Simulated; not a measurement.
Records of electronic-structure calculations.

**A hypothetical structure for LiCdCl2F**

It takes space group P4/mmm (No. 123, tetragonal). The conventional cell has a = 5.251 Å, b = 5.251 Å, c = 4.299 Å, α = 90.00°, β = 90.00°, γ = 90.00°. Nearest to Cd lie 2 F at 2.15 Å and 4 Cl at 2.63 Å. Nearest to Cl lie 2 Cd at 2.63 Å. F has 2 Cd at 2.15 Å nearest. Nearest to Li lie 8 Cl at 3.39 Å. Farther neighbours and most contacts between anions are not listed. That group holds within 0.01 Å; judged at 0.001 Å it is Cmmm (No. 65).

```xyz
5
Lattice="3.7126 -3.7137 0.0000 3.7126 3.7137 0.0000 0.0000 0.0000 4.2990" Properties=species:S:1:pos:R:3 pbc="T T T"
Cd    3.7126    0.0000    0.0000
Cl    1.8563    1.8568    0.0000
Cl    1.8563   -1.8568    0.0000
F     3.7126    0.0000    2.1495
Li    0.0000    0.0000    2.1495
```

- method: DFT, PBE, plane-wave PAW, files of the set soft_1, scalar-relativistic, no spin, cell and ions relaxed at zero pressure; PAW set soft_1
- program: unnamed code
- settings: cutoff 420 eV, 6×6×6 k-mesh, Fermi-Dirac occupations, smearing width 0.05 eV, PAW set soft 1
- cost: 1 run, 26 s in all on 4 threads of Arm Neoverse V1, shared host (the runs of this entry)
- space group, relaxed: P4/mmm
- conventional cell: a = 5.251, b = 5.251, c = 4.299 Å; α = 90.0°, β = 90.0°, γ = 90.0°
- volume per atom: 23.71 Å³ (guess 18.64)

LiCdCl2F relaxes to P4/mmm with a = 5.251, b = 5.251 and c = 4.299 Å. The guessed volume was 21 % too small.

[Logs are printed without paths, hosts, clocks, repeated set-up lines and the standing remarks that a program may print on its own settings, such as how far it seeks lower states.]

[Hosts, paths, dates, database ids (printed as entryN), source tags and the programs' standing remarks are cut or masked in the printed files.]
